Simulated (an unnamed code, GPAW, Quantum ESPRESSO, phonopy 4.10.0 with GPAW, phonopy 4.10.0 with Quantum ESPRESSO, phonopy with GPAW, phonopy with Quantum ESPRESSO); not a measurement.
## SrLiBr3 (Pm-3m): modes at Γ in several programs

Is this structure of SrLiBr3 (Pm-3m) stable at the zone centre, and do the programs agree?

Main program and level: Quantum ESPRESSO 7.5; DFT LDA, scalar-relativistic, plane waves, JTH PAW pseudopotentials (first level).

Report form: the programs' logs are mostly left out.

The structure was built from a prototype and need not be the compound's stable phase.

## Step 1: The structure

Symmetry: Pm-3m, No. 221, cubic system. The conventional cell has a = 6.154 Å, b = 6.154 Å, c = 6.154 Å, α = 90.00°, β = 90.00°, γ = 90.00°. Nearest to Li lie 12 Br at 4.35 Å. Sr has 6 Br at 3.08 Å nearest. Br has 2 Sr at 3.08 Å nearest. Farther neighbours and most contacts between anions are not listed.

## Step 2: A probe with smearing

A cheap run with smearing and empty bands tells whether the crystal has a gap, which sets the smearing width and the k meshes later on.

This step: DFT LDA, scalar-relativistic, plane waves, PAW; PAW set soft_1 (unnamed code).

input.yaml reads:

```yaml
crystal:
  lattice:
    - [6.1544, 0.0, 0.0]
    - [0.0, 6.1544, 0.0]
    - [0.0, 0.0, 6.1544]
  atoms:
    - { symbol: Li, position: [0.0, 0.0, 0.0] }
    - { symbol: Sr, position: [0.5, 0.5, 0.5] }
    - { symbol: Br, position: [0.5, 0.5, 0.0] }
    - { symbol: Br, position: [0.5, 0.0, 0.5] }
    - { symbol: Br, position: [0.0, 0.5, 0.5] }
kpoints:
  mp_grid: { grid: [4, 4, 4] }
hamiltonian:
  xc: lda
  pseudopotentials: { kind: paw, paw: { folder: soft_1 }, xc_functional: pbe }
scf:
  occupations: { method: gaussian, width: 0.1 }
output:
  forces: true
  stress: true
  eigenvalues: true
```

Command:

```bash
$ dft run input.yaml --threads 4 --pin off --max-ram 9216MiB --backend cpu --events-out ev --progress --plain --runs-dir out
```

The job ended after 1.2 s (4 threads of Arm Neoverse V1, shared host; peak memory 0.46 GiB; 4.2 s of CPU time).

Worked out from the results:

```yaml
pressure: -2.721 GPa
gap_on_the_k_mesh: 2.777 eV
volume_per_atom: 46.62 Å³
```

A gap of 2.8 eV opens on this mesh, so the crystal is taken as an insulator; the start stands at -2.7 GPa.

## Step 3: Relaxing the cell, Quantum ESPRESSO LDA

A level has its own equilibrium cell, which is sought here; levels that aren't relaxed below take the first one's cell. Plane waves with JTH PAW potentials: the basis doesn't move with the atoms and converges with the cutoff.

This step: DFT LDA, scalar-relativistic, plane waves, JTH PAW pseudopotentials (Quantum ESPRESSO 7.5).

relax.py reads:

```python
import os
import numpy as np
from ase.io import read, write
from ase.calculators.espresso import Espresso, EspressoProfile
from ase.constraints import FixSymmetry
from ase.optimize import BFGS
from ase.filters import FrechetCellFilter

def calculator(label):
    return Espresso(profile=EspressoProfile(command='mpirun -n 4 pw.x -nk 4', pseudo_dir=os.path.abspath('pseudo')), directory=label,
                    pseudopotentials={'Li': 'Li.upf', 'Sr': 'Sr.upf', 'Br': 'Br.upf'}, kpts=(4, 4, 4),
                    input_data=dict(ecutwfc=68.0, ecutrho=340.0, occupations='smearing', smearing='gaussian', degauss=0.002, conv_thr=1e-10,
                                    mixing_beta=0.7, electron_maxstep=200, tprnfor=True, tstress=True, disk_io='none'))

atoms = read('POSCAR')
atoms.set_constraint(FixSymmetry(atoms, symprec=1e-3))
atoms.calc = calculator('relax')
opt = BFGS(FrechetCellFilter(atoms), trajectory='relax.traj')
if not opt.run(fmax=0.002, steps=80):
    raise RuntimeError('relaxation not converged')
print('cell', atoms.cell.cellpar().round(4), 'volume per atom', round(atoms.get_volume() / len(atoms), 4))
```

POSCAR reads:

```
Li Sr Br
 1.0000000000000000
     6.1543999999999999    0.0000000000000000    0.0000000000000000
     0.0000000000000000    6.1543999999999999    0.0000000000000000
     0.0000000000000000    0.0000000000000000    6.1543999999999999
 Li  Sr  Br 
   1   1   3
Direct
  0.0000000000000000  0.0000000000000000  0.0000000000000000
  0.5000000000000000  0.5000000000000000  0.5000000000000000
  0.5000000000000000  0.5000000000000000  0.0000000000000000
  0.5000000000000000  0.0000000000000000  0.5000000000000000
  0.0000000000000000  0.5000000000000000  0.5000000000000000
```

Command:

```bash
$ python relax.py
```

Step by step:

```
step  energy less that of the first step (eV)  volume (Å³)
   1                                   0.0000       233.11
   2                                  -0.0268       231.52
   3                                  -0.3695       205.34
   4                                  -0.4270       186.75
   5                                  -0.4335       191.37
   6                                  -0.4336       190.96
```

| conventional cell, symmetrised | before | after | change |
| --- | --- | --- | --- |
| a (Å) | 6.154 | 5.759 | -6.4 % |
| b (Å) | 6.154 | 5.759 | -6.4 % |
| c (Å) | 6.154 | 5.759 | -6.4 % |
| volume (Å³/atom) | 46.62 | 38.19 | -18.1 % |

Final coordinates:

```cif
data_structure
_symmetry_space_group_name_H-M 'P 1'
_symmetry_Int_Tables_number 1
_cell_length_a 5.7586
_cell_length_b 5.7586
_cell_length_c 5.7586
_cell_angle_alpha 90.000
_cell_angle_beta 90.000
_cell_angle_gamma 90.000
_cell_volume 190.96
loop_
_atom_site_label
_atom_site_type_symbol
_atom_site_fract_x
_atom_site_fract_y
_atom_site_fract_z
_atom_site_occupancy
Li1 Li 0.00000 0.00000 0.00000 1
Sr2 Sr 0.50000 0.50000 0.50000 1
Br3 Br 0.50000 0.50000 0.00000 1
Br4 Br 0.50000 0.00000 0.50000 1
Br5 Br 0.00000 0.50000 0.50000 1
```

Worked out from the results:

```yaml
volume_per_atom: 38.19 Å³
```

The cutoff is raised for this step, since the stress converges more slowly than the forces and a low one would shrink the cell.

## Step 4: Displaced cells, Quantum ESPRESSO LDA (own cell)

At the zone centre all cells move alike, so single atoms of the unit cell are moved, by 0.02 Å along the few directions that symmetry leaves unlike.

forces.py reads:

```python
import os
import numpy as np
from ase.io import read, write
from ase.calculators.espresso import Espresso, EspressoProfile
from glob import glob

def calculator(label):
    return Espresso(profile=EspressoProfile(command='mpirun -n 4 pw.x -nk 4', pseudo_dir=os.path.abspath('pseudo')), directory=label,
                    pseudopotentials={'Li': 'Li.upf', 'Sr': 'Sr.upf', 'Br': 'Br.upf'}, kpts=(4, 4, 4),
                    input_data=dict(ecutwfc=50.0, ecutrho=250.0, occupations='smearing', smearing='gaussian', degauss=0.002, conv_thr=1e-10,
                                    mixing_beta=0.7, electron_maxstep=200, tprnfor=True, tstress=False, disk_io='none'))

forces = []
for name in sorted(glob('POSCAR-*')):
    atoms = read(name, format='vasp')
    atoms.calc = calculator(name.replace('POSCAR', 'disp'))
    forces.append(atoms.get_forces())
    print(name, 'energy', round(atoms.get_potential_energy(), 6), 'eV  largest force', round(float(abs(forces[-1]).max()), 5), 'eV/A', flush=True)
np.save('forces.npy', np.array(forces))
```

POSCAR reads:

```
Li Sr Br
 1.0000000000000000
     5.7585669999999967    0.0000000000000000    0.0000000000000000
     0.0000000000000000    5.7585669999999967    0.0000000000000000
     0.0000000000000000    0.0000000000000000    5.7585669999999967
 Li  Sr  Br 
   1   1   3
Direct
  0.0000000000000000  0.0000000000000000  0.0000000000000000
  0.5000000000000000  0.5000000000000000  0.5000000000000000
  0.5000000000000000  0.5000000000000000  0.0000000000000000
  0.5000000000000000  0.0000000000000000  0.5000000000000000
  0.0000000000000000  0.5000000000000000  0.5000000000000000
```

displace.py reads:

```python
import phonopy
from phonopy.interface.calculator import read_crystal_structure, write_supercells_with_displacements

cell, info = read_crystal_structure('POSCAR', interface_mode='vasp')
ph = phonopy.Phonopy(cell, supercell_matrix=[1, 1, 1], primitive_matrix='P')
ph.generate_displacements(distance=0.02)
write_supercells_with_displacements('vasp', ph.supercell, ph.supercells_with_displacements)
ph.save('phonopy_disp.yaml')
print(len(ph.supercells_with_displacements), 'displaced supercells of', len(ph.supercell), 'atoms')
```

Command:

```bash
$ python displace.py
$ python forces.py
```

The largest force components lie between 0.013 and 0.12 eV/Å. The forces are taken at 50 Ry, well under the cutoff of the relaxation, so they carry a larger basis error.

## Step 5: From forces to phonons, Quantum ESPRESSO LDA (own cell)

Forces over shifts give the constants, symmetry fills in the rest, and the drift of the forces is removed so that the acoustic modes vanish at Γ.

phonons.py reads:

```python
import numpy as np
import phonopy

ph = phonopy.load('phonopy_disp.yaml', produce_fc=False, is_nac=False)
f = np.load('forces.npy')
ph.forces = f - f.mean(axis=1, keepdims=True)
ph.produce_force_constants()
ph.symmetrize_force_constants()
ph.run_qpoints([[0, 0, 0]])
print('THz', np.round(ph.qpoints.frequencies[0], 3))
ph.set_irreps([0, 0, 0], degeneracy_tolerance=0.05)
ph.show_irreps()
```

Command:

```bash
$ python phonons.py
```

Worked out from the results:

| Item | Value |
| --- | --- |
| highest optical zone-centre mode (no LO-TO term) | 201.4 cm⁻¹ |
| lowest optical zone-centre mode | -162.1 cm⁻¹ |

No LO-TO term; unit eigenvectors of the mass-weighted matrix. The modes at Γ (shares of kinetic energy by element, %) (negative means imaginary):

```
mode  frequency (cm⁻¹)  symmetry  Li %  Sr %  Br %
   1            -162.1       T1u    94     0     6
   2            -162.1       T1u    94     0     6
   3            -162.1       T1u    94     0     6
   4             -36.5       T2u     0     0   100
   5             -36.5       T2u     0     0   100
   6             -36.5       T2u     0     0   100
   7               0.0       T1u     2    26    72
   8               0.0       T1u     2    26    72
   9               0.0       T1u     2    26    72
  10              48.9       T1u     4    32    64
  11              48.9       T1u     4    32    64
  12              48.9       T1u     4    32    64
  13             201.4       T1u     0    42    58
  14             201.4       T1u     0    42    58
  15             201.4       T1u     0    42    58
```

Displacements in mode 3 (-162.1 cm⁻¹), the largest set to 1:
```
Li1  0.00  0.23  1.00
Sr2  0.00  0.00  0.01
Br3  0.00 -0.01  0.01
Br4  0.00  0.00 -0.05
Br5  0.00 -0.01 -0.05
```

Displacements in mode 5 (-36.5 cm⁻¹), the largest set to 1:
```
Li1  0.00  0.00  0.00
Sr2  0.00  0.00  0.00
Br3  0.56 -0.21  0.00
Br4 -0.56  0.00 -1.00
Br5  0.00  0.21  1.00
```

The lowest optical mode at Γ is imaginary, 162i cm⁻¹.

## Step 6: Forces on displaced atoms, GPAW LDA

Plane waves don't move with the atoms and converge with the cutoff; the PAW setups add fixed atomic parts.

This step: DFT LDA, scalar-relativistic, plane waves, GPAW PAW setups (GPAW 26.7.0).

forces.py reads:

```python
import os
import numpy as np
from ase.io import read, write
from gpaw import GPAW, PW, FermiDirac
from glob import glob
from ase.parallel import parprint, world

def calculator(label):
    return GPAW(mode=PW(650), xc='LDA', kpts={'size': (4, 4, 4), 'gamma': True}, occupations=FermiDirac(0.01),
                convergence={'forces': 1e-4, 'density': 1e-7}, maxiter=200, txt=label + '.txt')

forces = []
for name in sorted(glob('POSCAR-*')):
    atoms = read(name, format='vasp')
    atoms.calc = calculator(name.replace('POSCAR', 'disp'))
    forces.append(atoms.get_forces())
    parprint(name, 'energy', round(atoms.get_potential_energy(), 6), 'eV  largest force', round(float(abs(forces[-1]).max()), 5), 'eV/A', flush=True)
if world.rank == 0:
    np.save('forces.npy', np.array(forces))
```

POSCAR is that of step 4.

displace.py is that of step 4.

Command:

```bash
$ python displace.py
$ mpirun -n 4 gpaw python forces.py
```

Numbers from this step:

- net force left over, by displaced cell: 0, 0, 0 eV/Å

The largest force components lie between 0.013 and 0.12 eV/Å.

## Step 7: Force constants by phonopy, GPAW LDA

phonons.py is that of step 5.

Command:

```bash
$ python phonons.py
```

Worked out from the results:

| Item | Value |
| --- | --- |
| highest optical zone-centre mode (no LO-TO term) | 204.9 cm⁻¹ |
| lowest optical zone-centre mode | -162.2 cm⁻¹ |

No LO-TO term; unit eigenvectors of the mass-weighted matrix. The modes at Γ (shares of kinetic energy by element, %) (negative means imaginary):

```
mode  frequency (cm⁻¹)  symmetry  Li %  Sr %  Br %
   1            -162.2       T1u    94     0     6
   2            -162.2       T1u    94     0     6
   3            -162.2       T1u    94     0     6
   4             -37.5       T2u     0     0   100
   5             -37.5       T2u     0     0   100
   6             -37.5       T2u     0     0   100
   7               0.0       T1u     2    26    72
   8               0.0       T1u     2    26    72
   9               0.0       T1u     2    26    72
  10              47.9       T1u     4    32    64
  11              47.9       T1u     4    32    64
  12              47.9       T1u     4    32    64
  13             204.9       T1u     0    42    58
  14             204.9       T1u     0    42    58
  15             204.9       T1u     0    42    58
```

The highest optical mode goes from 201 cm⁻¹ in the first level to 205 cm⁻¹ in the same cell.

## Step 8: Side by side: Quantum ESPRESSO LDA JTH PAW 50 (own cell) and GPAW LDA 650

Both runs label their modes, so like is set beside like.

Worked out from the results:

```yaml
root_mean_square_difference: 1.88 cm⁻¹
largest_difference: 3.51 cm⁻¹
```

Optical modes, paired by symmetry label. Frequencies side by side, by row:

| q (reciprocal lattice) | mode | Quantum ESPRESSO LDA JTH PAW 50 (own cell) (cm⁻¹) | GPAW LDA 650 (cm⁻¹) |
| --- | --- | --- | --- |
| 0 0 0 | 1 | -162.1 | -162.2 |
| 0 0 0 | 2 | -162.1 | -162.2 |
| 0 0 0 | 3 | -162.1 | -162.2 |
| 0 0 0 | 4 | -36.53 | -37.5 |
| 0 0 0 | 5 | -36.53 | -37.5 |
| 0 0 0 | 6 | -36.53 | -37.5 |
| 0 0 0 | 10 | 48.89 | 47.93 |
| 0 0 0 | 11 | 48.89 | 47.93 |
| 0 0 0 | 12 | 48.89 | 47.93 |
| 0 0 0 | 13 | 201.4 | 204.9 |
| 0 0 0 | 14 | 201.4 | 204.9 |
| 0 0 0 | 15 | 201.4 | 204.9 |

The largest difference on the solved modes is 3.5 cm⁻¹, 1.7 % of the first level's highest frequency, on a mode that goes from 201 to 205 cm⁻¹.

## Step 9: Forces on displaced atoms, GPAW LDA dzp

Atomic orbitals (dzp) on a grid make a smaller and less complete basis than plane waves.

This step: DFT LDA, scalar-relativistic, numerical atomic orbitals (dzp), GPAW PAW setups (GPAW 26.7.0).

forces.py: that of step 6 with these lines changed.

```diff
@@ -3,3 +3,3 @@
 from ase.io import read, write
-from gpaw import GPAW, PW, FermiDirac
+from gpaw import GPAW, FermiDirac
 from glob import glob
@@ -8,4 +8,4 @@
 def calculator(label):
-    return GPAW(mode=PW(650), xc='LDA', kpts={'size': (4, 4, 4), 'gamma': True}, occupations=FermiDirac(0.01),
-                convergence={'forces': 1e-4, 'density': 1e-7}, maxiter=200, txt=label + '.txt')
+    return GPAW(mode='lcao', basis='dzp', h=0.14, xc='LDA', kpts={'size': (4, 4, 4), 'gamma': True},
+                occupations=FermiDirac(0.01), convergence={'density': 1e-7}, maxiter=200, txt=label + '.txt')
```

POSCAR is that of step 6.

displace.py is that of step 6.

Command:

```bash
$ python displace.py
$ mpirun -n 4 gpaw python forces.py
```

Worked out from the results:

- net force left over, by displaced cell: 6.80e-4, 0.00666, 0.00432 eV/Å

The largest force components lie between 0.013 and 0.13 eV/Å.

## Step 10: From forces to phonons, GPAW LDA dzp

phonons.py is that of step 7.

Command:

```bash
$ python phonons.py
```

Numbers from this step:

| Quantity | Value |
| --- | --- |
| highest optical zone-centre mode (no LO-TO term) | 213.2 cm⁻¹ |
| lowest optical zone-centre mode | -158.9 cm⁻¹ |

No LO-TO term; unit eigenvectors of the mass-weighted matrix. Modes at Γ, with each element's share of the kinetic energy (negative means imaginary):

```csv
mode,frequency (cm⁻¹),symmetry,Li %,Sr %,Br %
1,-158.9,T1u,93,0,6
2,-158.9,T1u,93,0,6
3,-158.9,T1u,93,0,6
4,-25.6,T2u,0,0,100
5,-25.6,T2u,0,0,100
6,-25.6,T2u,0,0,100
7,0.0,T1u,2,26,72
8,0.0,T1u,2,26,72
9,0.0,T1u,2,26,72
10,53.6,T1u,4,32,64
11,53.6,T1u,4,32,64
12,53.6,T1u,4,32,64
13,213.2,T1u,0,42,58
14,213.2,T1u,0,42,58
15,213.2,T1u,0,42,58
```

Displacements in mode 3 (-158.9 cm⁻¹), the largest set to 1:
```
Li1  1.00  0.00  0.00
Sr2  0.01  0.00  0.00
Br3 -0.05  0.00  0.00
Br4 -0.05  0.00  0.00
Br5  0.01  0.00  0.00
```

Displacements in mode 5 (-25.6 cm⁻¹), the largest set to 1:
```
Li1  0.00  0.00  0.00
Sr2  0.00  0.00  0.00
Br3  0.00 -0.17  0.00
Br4  0.00  0.00 -1.00
Br5  0.00  0.17  1.00
```

The highest optical mode goes from 201 cm⁻¹ in the first level to 213 cm⁻¹ in the same cell.

## Step 11: The two compared: Quantum ESPRESSO LDA JTH PAW 50 (own cell) and GPAW LDA dzp

Numbers from this step:

```yaml
root_mean_square_difference: 8.5 cm⁻¹
largest_difference: 11.74 cm⁻¹
```

Optical modes, paired by symmetry label. Frequencies side by side, by row:

```csv
q (reciprocal lattice),mode,Quantum ESPRESSO LDA JTH PAW 50 (own cell) (cm⁻¹),GPAW LDA dzp (cm⁻¹)
0 0 0,1,-162.1,-158.9
0 0 0,2,-162.1,-158.9
0 0 0,3,-162.1,-158.9
0 0 0,4,-36.53,-25.63
0 0 0,5,-36.53,-25.63
0 0 0,6,-36.53,-25.63
0 0 0,10,48.89,53.62
0 0 0,11,48.89,53.62
0 0 0,12,48.89,53.62
0 0 0,13,201.4,213.2
0 0 0,14,201.4,213.2
0 0 0,15,201.4,213.2
```

The largest difference on the solved modes is 11.7 cm⁻¹, 5.8 % of the first level's highest frequency, on a mode that goes from 201 to 213 cm⁻¹.

## Step 12: All levels side by side

Results are set side by side.

Optical modes at the zone centre, no LO-TO term. Levels:

```
                                     level  volume (Å³/atom)  highest (cm⁻¹)  median (cm⁻¹)  lowest optical (cm⁻¹)  imaginary modes
Quantum ESPRESSO LDA JTH PAW 50 (own cell)             38.19           201.4            6.2                 -162.1                6
                              GPAW LDA 650             38.19           204.9            5.2                 -162.2                6
                              GPAW LDA dzp             38.19           213.2             14                 -158.9                6
```

The highest mode spans 201.4 to 213.2 cm⁻¹ over the rows.

## Step 13: What came out

| Property | Result |
| --- | --- |
| space group after relaxation | Pm-3m |
| highest and lowest optical mode, Quantum ESPRESSO LDA JTH PAW 50 (own cell) | 201 and -162 cm⁻¹ |
| highest and lowest optical mode, GPAW LDA 650 | 205 and -162 cm⁻¹ |
| highest and lowest optical mode, GPAW LDA dzp | 213 and -159 cm⁻¹ |
| highest optical zone-centre mode (no LO-TO term) (first level) | 201.4 cm⁻¹ |

What this shows: With Quantum ESPRESSO LDA the optical modes of SrLiBr3 at the zone centre run from 162i to 201 cm⁻¹, so the structure is a saddle point at this level. Without the LO-TO term the highest polar mode is the transverse one. In the first level's cell, GPAW LDA 650 misses Quantum ESPRESSO LDA JTH PAW 50 by 0.93 %, and GPAW LDA dzp, the farthest, misses it by 4.2 % of its highest frequency (root mean square). GPAW LDA 650 and GPAW LDA dzp stand 3.9 % apart by the same measure. Imaginary modes count as negative numbers here; near zero a small change of the force constants moves a frequency far, so these shares overstate differences in soft modes and another measure could rank the levels otherwise. Every level has imaginary modes at the zone centre, so this structure is a saddle point. No LO-TO term was added to the displaced-cell results, so polar modes near Γ lack their splitting. These are harmonic frequencies at zero temperature: anharmonic shifts and linewidths and thermal expansion are left out. The unnamed code's run uses PAW files made for PBE under another functional. The structure is a hypothetical one, built on a prototype.

[Host names and launcher messages were left out of these logs when they were recorded.]

[Logs are printed without paths, hosts, clocks, repeated set-up lines and the standing remarks that a program may print on its own settings, such as how far it seeks lower states.]

[Hosts, paths, dates, database ids (printed as entryN), source tags and the programs' standing remarks are cut or masked in the printed files.]
